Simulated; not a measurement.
# Se on V(100): change of the work function, part 2 of 6

Aim: the work function of V(100) at several coverages of Se (bridge site), and the dipole that each adsorbate carries.

Plane-wave DFT, PBE, built-in PAW (the session's first sound run).

So far, work function, upper face (eV): step 2 (the clean slab) 3.71.

### 3. The covered slab, k-mesh 4×4×1, coverage 0.111 ML

System of this step: V45Se (Se/V(100)). The cell holds 46 atoms: 45 V and 1 Se. Cell: a = 9.060 Å, b = 9.060 Å, c = 26.212 Å, α = 90.0°, β = 90.0°, γ = 90.0°. Vacuum lies along c.

The clean slab as it ended is repeated in the plane and the adsorbate is set on one face; the cell's size fixes the coverage, and the k-mesh shrinks with it to keep the sampling density about even. Adsorbate and upper layers relax, since the dipole depends on the height.

input.yaml

```yaml
crystal:
  lattice:
    - [9.06, 0.0, 0.0]
    - [0.0, 9.06, 0.0]
    - [0.0, 0.0, 26.2121614649]
  atoms:
    - { symbol: V, position: [0.0, 0.0, 0.3433520739] }
    - { symbol: V, position: [0.1666666667, 0.1666666667, 0.4009589219] }
    - { symbol: V, position: [0.0, 0.0, 0.4568684476] }
    - { symbol: V, position: [0.1666666667, 0.1666666667, 0.5150758989] }
    - { symbol: V, position: [0.0, 0.0, 0.5636934022] }
    - { symbol: V, position: [0.0, 0.3333333333, 0.3433520739] }
    - { symbol: V, position: [0.1666666667, 0.5, 0.4009589219] }
    - { symbol: V, position: [0.0, 0.3333333333, 0.4568684476] }
    - { symbol: V, position: [0.1666666667, 0.5, 0.5150758989] }
    - { symbol: V, position: [0.0, 0.3333333333, 0.5636934022] }
    - { symbol: V, position: [0.0, 0.6666666667, 0.3433520739] }
    - { symbol: V, position: [0.1666666667, 0.8333333333, 0.4009589219] }
    - { symbol: V, position: [0.0, 0.6666666667, 0.4568684476] }
    - { symbol: V, position: [0.1666666667, 0.8333333333, 0.5150758989] }
    - { symbol: V, position: [0.0, 0.6666666667, 0.5636934022] }
    - { symbol: V, position: [0.3333333333, 0.0, 0.3433520739] }
    - { symbol: V, position: [0.5, 0.1666666667, 0.4009589219] }
    - { symbol: V, position: [0.3333333333, 0.0, 0.4568684476] }
    - { symbol: V, position: [0.5, 0.1666666667, 0.5150758989] }
    - { symbol: V, position: [0.3333333333, 0.0, 0.5636934022] }
    - { symbol: V, position: [0.3333333333, 0.3333333333, 0.3433520739] }
    - { symbol: V, position: [0.5, 0.5, 0.4009589219] }
    - { symbol: V, position: [0.3333333333, 0.3333333333, 0.4568684476] }
    - { symbol: V, position: [0.5, 0.5, 0.5150758989] }
    - { symbol: V, position: [0.3333333333, 0.3333333333, 0.5636934022] }
    - { symbol: V, position: [0.3333333333, 0.6666666667, 0.3433520739] }
    - { symbol: V, position: [0.5, 0.8333333333, 0.4009589219] }
    - { symbol: V, position: [0.3333333333, 0.6666666667, 0.4568684476] }
    - { symbol: V, position: [0.5, 0.8333333333, 0.5150758989] }
    - { symbol: V, position: [0.3333333333, 0.6666666667, 0.5636934022] }
    - { symbol: V, position: [0.6666666667, 0.0, 0.3433520739] }
    - { symbol: V, position: [0.8333333333, 0.1666666667, 0.4009589219] }
    - { symbol: V, position: [0.6666666667, 0.0, 0.4568684476] }
    - { symbol: V, position: [0.8333333333, 0.1666666667, 0.5150758989] }
    - { symbol: V, position: [0.6666666667, 0.0, 0.5636934022] }
    - { symbol: V, position: [0.6666666667, 0.3333333333, 0.3433520739] }
    - { symbol: V, position: [0.8333333333, 0.5, 0.4009589219] }
    - { symbol: V, position: [0.6666666667, 0.3333333333, 0.4568684476] }
    - { symbol: V, position: [0.8333333333, 0.5, 0.5150758989] }
    - { symbol: V, position: [0.6666666667, 0.3333333333, 0.5636934022] }
    - { symbol: V, position: [0.6666666667, 0.6666666667, 0.3433520739] }
    - { symbol: V, position: [0.8333333333, 0.8333333333, 0.4009589219] }
    - { symbol: V, position: [0.6666666667, 0.6666666667, 0.4568684476] }
    - { symbol: V, position: [0.8333333333, 0.8333333333, 0.5150758989] }
    - { symbol: V, position: [0.6666666667, 0.6666666667, 0.5636934022] }
    - { symbol: Se, position: [0.1666666667, 0.0, 0.6566479261] }
kpoints:
  mp_grid: { grid: [4, 4, 1] }
hamiltonian:
  xc: pbe
scf:
  occupations: { method: fermi_dirac, width: 0.1 }
  convergence: { dr2_threshold: 1.0e-08 }
efield:
  axis: 3
  dipole_correction: true
  ramp_position: 0.97
  ramp_width: 0.06
relax:
  f_tol: 0.02
  max_steps: 60
  constraints:
    - { sites: [0, 1, 5, 6, 10, 11, 15, 16, 20, 21, 25, 26, 30, 31, 35, 36, 40, 41] }
output:
  bader: true
  write_potential: true
  write_density: true
  volumetric_format: npy
```

The run is started by

```sh
$ dft run input.yaml --threads 8 --pin off --max-ram 12288MiB --backend cpu --events-out ev --progress --plain --runs-dir out
```

Numbers of over 12 decimals in the logs are rounded to 6 here.

The log of the run:

```text
[...]
Crystal: 46 atoms, lattice volume = 2151.589 Å³
Basis set: ecut = 420 eV, 42107 PW (Γ), exchange–correlation on 128×128×360 points (8 copies of the dense FFT grid, shifted against one another)
Bands: 361, of which v1, the nominal top of the filled ones, is band 301 counted from 1 (300 counted from 0)
Symmetry: 4 space group operations
[...]
k-points: 9 of 16
[...]
SCF iter   1: F=—  HF=-136504.433713 eV  |F-HF|=—  |Δ(HF+E_count)|=         —  Δρ=1.55e-2  dr2=3.95e1  ethr=1.77e-3  p=-0.180 e·Å  D=-1.52e-2 V/Å  ΔV_dip=0.40 eV  dr2_dipole=1.19e1  V_vac-E_F(+/−)=4.31/3.91 eV  ⟨swp⟩=12.0  Hψ=14563  notcnv=0
[...]
SCF iter  12: F=-136503.887653 eV  HF=-136503.887653 eV  |F-HF|=1.24e-8  |Δ(HF+E_count)|=   4.45e-8  Δρ=2.61e-7  dr2=2.75e-9  ethr=1.66e-12  p=-0.361 e·Å  D=-3.04e-2 V/Å  ΔV_dip=0.80 eV  dr2_dipole=2.02e-10  V_vac-E_F(+/−)=4.64/3.84 eV  ⟨swp⟩=11.3  Hψ=22191  notcnv=0
SCF 1 converged in 12 iterations: F = -136503.887653 eV  dr2 = 2.75e-9
[...]
relax step   1: F+E_penalty+E_count = -136503.88765332 eV  Δ(F+E_penalty+E_count) = +0.000e0 eV  max|allowed force component| = 2.552e0 eV/Å  Δτ_max = 0.0000 Å  (12 SCF iters, accepted)
[...]
SCF iter  10: F=-136504.604261 eV  HF=-136504.604261 eV  |F-HF|=8.00e-9  |Δ(HF+E_count)|=   7.95e-8  Δρ=4.96e-7  dr2=8.57e-9  ethr=1.66e-12  p=-0.254 e·Å  D=-2.14e-2 V/Å  ΔV_dip=0.56 eV  dr2_dipole=3.58e-11  V_vac-E_F(+/−)=4.40/3.84 eV  ⟨swp⟩=11.1  Hψ=21891  notcnv=0
SCF 2 converged in 10 iterations: F = -136504.604261 eV  dr2 = 8.57e-9
relax step   2: F+E_penalty+E_count = -136504.60426111 eV  Δ(F+E_penalty+E_count) = -7.166e-1 eV  max|allowed force component| = 1.774e0 eV/Å  Δτ_max = 0.1948 Å  (10 SCF iters, accepted)
SCF iter   1: F=—  HF=-136505.016605 eV  |F-HF|=—  |Δ(HF+E_count)|=         —  Δρ=4.73e-3  dr2=9.95e-1  ethr=1.32e-3  p=-0.254 e·Å  D=-2.14e-2 V/Å  ΔV_dip=0.56 eV  dr2_dipole=1.20e-4  V_vac-E_F(+/−)=4.40/3.84 eV  ⟨swp⟩=14.0  Hψ=13054  notcnv=0
[...]
SCF iter  10: F=-136504.876800 eV  HF=-136504.876800 eV  |F-HF|=2.42e-8  |Δ(HF+E_count)|=   8.94e-8  Δρ=4.98e-7  dr2=7.09e-9  ethr=1.66e-12  p=-0.132 e·Å  D=-1.11e-2 V/Å  ΔV_dip=0.29 eV  dr2_dipole=1.54e-12  V_vac-E_F(+/−)=4.13/3.84 eV  ⟨swp⟩=10.3  Hψ=21622  notcnv=0
SCF 3 converged in 10 iterations: F = -136504.876800 eV  dr2 = 7.09e-9
relax step   3: F+E_penalty+E_count = -136504.87679971 eV  Δ(F+E_penalty+E_count) = -2.725e-1 eV  max|allowed force component| = 1.329e0 eV/Å  Δτ_max = 0.1949 Å  (10 SCF iters, accepted)
[...]
relax step   4: F+E_penalty+E_count = -136504.95256541 eV  Δ(F+E_penalty+E_count) = -7.577e-2 eV  max|allowed force component| = 1.556e-1 eV/Å  Δτ_max = 0.1174 Å  (10 SCF iters, accepted)
[...]
relax step   5: F+E_penalty+E_count = -136504.96113229 eV  Δ(F+E_penalty+E_count) = -8.567e-3 eV  max|allowed force component| = 1.491e-1 eV/Å  Δτ_max = 0.0288 Å  (10 SCF iters, accepted)
[...]
relax step   6: F+E_penalty+E_count = -136504.95763467 eV  Δ(F+E_penalty+E_count) = +3.498e-3 eV  max|allowed force component| = 1.528e-1 eV/Å  Δτ_max = 0.0578 Å  (10 SCF iters, rejected (line search))
SCF iter   1: F=—  HF=-136504.978345 eV  |F-HF|=—  |Δ(HF+E_count)|=         —  Δρ=1.94e-3  dr2=2.16e-1  ethr=5.51e-4  p=-0.180 e·Å  D=-1.51e-2 V/Å  ΔV_dip=0.40 eV  dr2_dipole=1.32e-2  V_vac-E_F(+/−)=4.24/3.84 eV  ⟨swp⟩=13.9  Hψ=11638  notcnv=0
[...]
SCF iter   9: F=-136504.966457 eV  HF=-136504.966457 eV  |F-HF|=1.99e-8  |Δ(HF+E_count)|=   7.25e-8  Δρ=3.43e-7  dr2=4.65e-9  ethr=1.66e-12  p=-0.178 e·Å  D=-1.50e-2 V/Å  ΔV_dip=0.39 eV  dr2_dipole=7.77e-11  V_vac-E_F(+/−)=4.23/3.84 eV  ⟨swp⟩=7.3  Hψ=22514  notcnv=0
SCF 7 converged in 9 iterations: F = -136504.966457 eV  dr2 = 4.65e-9
relax step   7: F+E_penalty+E_count = -136504.96645695 eV  Δ(F+E_penalty+E_count) = -5.325e-3 eV  max|allowed force component| = 1.559e-2 eV/Å  Δτ_max = 0.0166 Å  (9 SCF iters, accepted)
NSCF: frozen V_eff on 9 k-points
[...]
WARN: The input density's exchange-correlation potential varies sharply where the density is thin. Do not read a vacuum level from v_tot or v_xc, or from such a field of the output density. On a cell that repeats whose density bears no net charge and no dipole along the vacuum's axis use v_es (v_loc + v_h of the components); under efield.dipole_correction with no amplitude use v_es + v_field, which holds any external [...]
SCF converged after 9 iterations
Free energy (F): -136504.966457 eV
[...]
Internal energy: -136502.848256 eV  (E = F + TS)
E sigma→0 (E₀):  -136503.907357 eV
Entropy (-TS):   -2.118201 eV (-46.048 meV/atom)
Fermi energy:    2.089274 eV
Dipole field:    D = -0.014984 V/Å  (p = -0.178165 e·Å, saw-weighted, corrected)
Work function:   Φ+ = 4.2328 eV   Φ− = 3.8400 eV
[...]
--- Forces (eV/Å), atoms counted from 1 ---
  atom   1  V      0.00538889     0.00000000     1.15044345
  atom   2  V      0.00000000    -0.00494294    -1.18283598
  atom   3  V     -0.00246486     0.00000000     0.00220266
  atom   4  V      0.00000000    -0.01094617     0.00056986
  atom   5  V     -0.00693291     0.00000000     0.01313592
  atom   6  V      0.01458965    -0.00615090     1.19224408
  atom   7  V      0.00000000     0.00000000    -1.16541876
  atom   8  V      0.00060665     0.00301447    -0.00064444
  atom   9  V      0.00000000     0.00000000     0.01055781
  atom  10  V      0.00233934     0.00580471     0.00052548
  atom  11  V      0.01458965     0.00615090     1.19224408
  atom  12  V      0.00000000     0.00494294    -1.18283598
  atom  13  V      0.00060665    -0.00301447    -0.00064444
  atom  14  V      0.00000000     0.01094617     0.00056986
  atom  15  V      0.00233934    -0.00580471     0.00052548
  atom  16  V     -0.00538889     0.00000000     1.15044345
  atom  17  V      0.00942097    -0.00470267    -1.19522640
  atom  18  V      0.00246486     0.00000000     0.00220266
  atom  19  V      0.00733165     0.00795000     0.00323797
  atom  20  V      0.00693291     0.00000000     0.01313592
  atom  21  V     -0.01458965    -0.00615090     1.19224408
  atom  22  V      0.00577193     0.00000000    -1.22604400
  atom  23  V     -0.00060665     0.00301447    -0.00064444
  atom  24  V     -0.00259548     0.00000000     0.00979078
  atom  25  V     -0.00233934     0.00580471     0.00052548
  atom  26  V     -0.01458965     0.00615090     1.19224408
  atom  27  V      0.00942097     0.00470267    -1.19522640
  atom  28  V     -0.00060665    -0.00301447    -0.00064444
  atom  29  V      0.00733165    -0.00795000     0.00323797
  atom  30  V     -0.00233934    -0.00580471     0.00052548
  atom  31  V      0.00000000     0.00000000     1.18922720
  atom  32  V     -0.00942097    -0.00470267    -1.19522640
  atom  33  V      0.00000000     0.00000000     0.00237077
  atom  34  V     -0.00733165     0.00795000     0.00323797
  atom  35  V      0.00000000     0.00000000    -0.00616790
  atom  36  V      0.00000000    -0.01499479     1.20402504
  atom  37  V     -0.00577193     0.00000000    -1.22604400
  atom  38  V      0.00000000     0.00259736     0.00337919
  atom  39  V      0.00259548     0.00000000     0.00979078
  atom  40  V      0.00000000     0.00684217     0.00197969
  atom  41  V      0.00000000     0.01499479     1.20402504
  atom  42  V     -0.00942097     0.00470267    -1.19522640
  atom  43  V      0.00000000    -0.00259736     0.00337919
  atom  44  V     -0.00733165    -0.00795000     0.00323797
  atom  45  V      0.00000000    -0.00684217     0.00197969
  atom  46  Se     0.00000000     0.00000000     0.01559479
  max |Σ_I F_I| component: 3.91e-6 eV/Å
--- Band table (eV; the first three rows and the last of 9) ---
  k-point 0: bands = [... 297 lower, 2.0502, 2.0749, 2.0867, 2.0881, 2.1023, 2.1905, 2.2080, 2.2088, ... 56 higher]
  k-point 1: bands = [... 297 lower, 2.0047, 2.0286, 2.0405, 2.0572, 2.1002, 2.1328, 2.1601, 2.1607, ... 56 higher]
  k-point 2: bands = [... 297 lower, 1.9033, 1.9034, 1.9049, 1.9150, 1.9319, 2.0666, 2.1819, 2.2459, ... 56 higher]
  k-point 8: bands = [... 297 lower, 2.0991, 2.1073, 2.1264, 2.1406, 2.1660, 2.2213, 2.2407, 2.2523, ... 56 higher]
--- Relaxed structure (7 steps of the walk, 6 accepted, 0 SCFs on fresh bases) ---
  F+E_penalty+E_count = -136504.96645695 eV   max|allowed force component| = 1.559e-2 eV/Å
  atoms:
    - { symbol: V, position: [1.6666659598323747e-11, 0.0, 0.343352] }
    - { symbol: V, position: [0.166667, 0.166667, 0.400959] }
    - { symbol: V, position: [-0.0010262, 0.0, 0.456820] }
    - { symbol: V, position: [0.166667, 0.165489, 0.513586] }
    - { symbol: V, position: [0.015406, 0.0, 0.571337] }
    - { symbol: V, position: [1.6666659598323747e-11, 0.333333, 0.343352] }
    - { symbol: V, position: [0.166667, 0.500000, 0.400959] }
    - { symbol: V, position: [-0.000601987, 0.333740, 0.456906] }
    - { symbol: V, position: [0.166667, 0.500000, 0.515760] }
    - { symbol: V, position: [0.00220264, 0.324569, 0.563482] }
    - { symbol: V, position: [1.6666659598323747e-11, 0.6666666667, 0.343352] }
    - { symbol: V, position: [0.166667, 0.833333, 0.400959] }
    - { symbol: V, position: [-0.000601987, 0.666260, 0.456906] }
    - { symbol: V, position: [0.166667, 0.834511, 0.513586] }
    - { symbol: V, position: [0.00220264, 0.675431, 0.563482] }
    - { symbol: V, position: [0.333333, 0.0, 0.343352] }
    - { symbol: V, position: [0.500000, 0.166667, 0.400959] }
    - { symbol: V, position: [0.334360, 0.0, 0.456820] }
    - { symbol: V, position: [0.499903, 0.166115, 0.514940] }
    - { symbol: V, position: [0.317927, 0.0, 0.571337] }
    - { symbol: V, position: [0.333333, 0.333333, 0.343352] }
    - { symbol: V, position: [0.500000, 0.500000, 0.400959] }
    - { symbol: V, position: [0.333935, 0.333740, 0.456906] }
    - { symbol: V, position: [0.498586, 0.500000, 0.515353] }
    - { symbol: V, position: [0.331131, 0.324569, 0.563482] }
    - { symbol: V, position: [0.333333, 0.6666666667, 0.343352] }
    - { symbol: V, position: [0.500000, 0.833333, 0.400959] }
    - { symbol: V, position: [0.333935, 0.666260, 0.456906] }
    - { symbol: V, position: [0.499903, 0.833885, 0.514940] }
    - { symbol: V, position: [0.331131, 0.675431, 0.563482] }
    - { symbol: V, position: [0.666667, 0.0, 0.343352] }
    - { symbol: V, position: [0.833333, 0.166667, 0.400959] }
    - { symbol: V, position: [0.666667, 0.0, 0.457299] }
    - { symbol: V, position: [0.833431, 0.166115, 0.514940] }
    - { symbol: V, position: [0.666667, 0.0, 0.564191] }
    - { symbol: V, position: [0.666667, 0.333333, 0.343352] }
    - { symbol: V, position: [0.833333, 0.500000, 0.400959] }
    - { symbol: V, position: [0.666667, 0.333681, 0.456247] }
    - { symbol: V, position: [0.834747, 0.500000, 0.515353] }
    - { symbol: V, position: [0.666667, 0.329972, 0.561933] }
    - { symbol: V, position: [0.666667, 0.6666666667, 0.343352] }
    - { symbol: V, position: [0.833333, 0.833333, 0.400959] }
    - { symbol: V, position: [0.666667, 0.666319, 0.456247] }
    - { symbol: V, position: [0.833431, 0.833885, 0.514940] }
    - { symbol: V, position: [0.666667, 0.670028, 0.561933] }
    - { symbol: Se, position: [0.166667, 0.0, 0.647262] }
--- Bader charges: 46 sites ---
  site symbol  charge [e]  shift [e]
     0      V     -0.0823     0.0001
     1      V      0.0192     0.0005
     2      V      0.1034     0.0010
     3      V      0.0558     0.0008
     4      V      0.2991     0.0005
     5      V     -0.0844     0.0001
     6      V      0.0079     0.0006
     7      V      0.1486     0.0015
     8      V      0.0430     0.0011
     9      V     -0.0734     0.0000
    10      V     -0.0844     0.0001
    11      V      0.0191     0.0005
    12      V      0.1486     0.0015
    13      V      0.0559     0.0008
    14      V     -0.0734     0.0000
    15      V     -0.0822     0.0001
    16      V      0.0107     0.0006
    17      V      0.1034     0.0010
    18      V      0.0152     0.0012
    19      V      0.2992     0.0005
    20      V     -0.0844     0.0001
    21      V      0.0052     0.0006
    22      V      0.1486     0.0015
    23      V      0.0486     0.0010
    24      V     -0.0734     0.0000
    25      V     -0.0844     0.0001
    26      V      0.0106     0.0006
    27      V      0.1486     0.0015
    28      V      0.0152     0.0012
    29      V     -0.0734     0.0000
    30      V     -0.0855     0.0001
    31      V      0.0106     0.0006
    32      V      0.1533     0.0016
    33      V      0.0151     0.0012
    34      V     -0.1238     0.0000
    35      V     -0.0815     0.0001
    36      V      0.0052     0.0006
    37      V      0.1557     0.0014
    38      V      0.0486     0.0010
    39      V     -0.1112     0.0002
    40      V     -0.0815     0.0001
    41      V      0.0107     0.0006
    42      V      0.1557     0.0014
    43      V      0.0151     0.0012
    44      V     -0.1112     0.0002
    45     Se     -0.8855     0.0007
  estimated error of the sums over rays = 9.1e-4 e
```

Run time: 22 min. Hardware: 8 threads of Arm Neoverse V2, shared host; peak memory 9 GiB.

Step by step:

```
step  energy less that of the first step (eV)  largest force component (eV/Å)
   1                                   0.0000                          2.5523
   2                                  -0.7166                          1.7744
   3                                  -0.9891                          1.3292
   4                                  -1.0649                          0.1556
   5                                  -1.0735                          0.1491
   6                                  -1.0700                          0.1528
   7                                  -1.0788                          0.0156
```

Relaxation step 6 was tried and not accepted.

Forces are held to the 4 operations that the run works with; a distortion that breaks them can't arise in this run.

The atoms that moved most (Å):

```
atom      dx      dy      dz  length
Se46   0.000   0.000  -0.246   0.246
  V5   0.140   0.000   0.200   0.244
 V20  -0.140   0.000   0.200   0.244
 V25  -0.020  -0.079  -0.006   0.082
 V10   0.020  -0.079  -0.006   0.082
 V30  -0.020   0.079  -0.006   0.082
 V15   0.020   0.079  -0.006   0.082
 V40   0.000  -0.030  -0.046   0.055
```

Numbers from this step:

| Property | Result |
| --- | --- |
| energy at zero smearing | -136503.9074 eV |
| work function, upper face | 4.233 eV |
| work function, lower face | 3.840 eV |
| dipole along the normal | -0.1782 e·Å |
| step between the vacuum levels | 0.3928 eV |

Running mean over 1.51 Å of the planar mean; the ramp of the sawtooth is left out. The electron's electrostatic potential energy less the Fermi level by z:

```
z (Å)  electron's electrostatic potential energy less the Fermi level (eV)
  3.5                                                                 3.84
  4.0                                                                 3.84
  4.5                                                                 3.84
  5.0                                                                 3.83
  5.5                                                                 3.81
  6.0                                                                 3.75
  6.5                                                                 3.59
  7.0                                                                 3.15
  7.5                                                                 1.85
  8.0                                                                -1.26
  8.5                                                                -4.91
  9.0                                                                -7.40
  9.5                                                                -7.87
 10.0                                                                -7.82
 10.5                                                                -7.90
 11.0                                                                -8.11
 11.5                                                                -8.14
 12.0                                                                -7.94
 12.5                                                                -7.75
 13.0                                                                -7.81
 13.5                                                                -8.51
 14.0                                                                -9.14
 14.5                                                                -8.95
 15.0                                                                -7.00
 15.5                                                                -3.57
 16.0                                                               -0.127
 16.5                                                                 2.00
 17.0                                                                 2.72
 17.5                                                                 3.26
 18.0                                                                 3.73
 18.5                                                                 4.07
 19.0                                                                 4.19
 19.5                                                                 4.22
 20.0                                                                 4.23
 20.5                                                                 4.23
 21.0                                                                 4.23
 21.5                                                                 4.23
 22.0                                                                 4.23
 22.5                                                                 4.23
 23.0                                                                 4.23
```

The relaxation took 7 steps and lowered the energy by 1.1 eV; the largest force on the free atoms ends at 0.016 eV/Å.

The covered face has 4.23 eV, +0.52 eV against the clean one; the bare back face has moved by +0.01 eV, a measure of how thin the slab is.

(Continued in part 3 of 6.)

[Logs are printed without paths, hosts, clocks, repeated set-up lines and the standing remarks that a program may print on its own settings, such as how far it seeks lower states.]

[Hosts, paths, dates, database ids (printed as entryN), source tags and the programs' standing remarks are cut or masked in the printed files.]

[Maps of the electrostatic potential energy from the program leave out the sawtooth potential of an applied field or a dipole correction, so their vacuum need not be flat; planar profiles and work functions include it.]
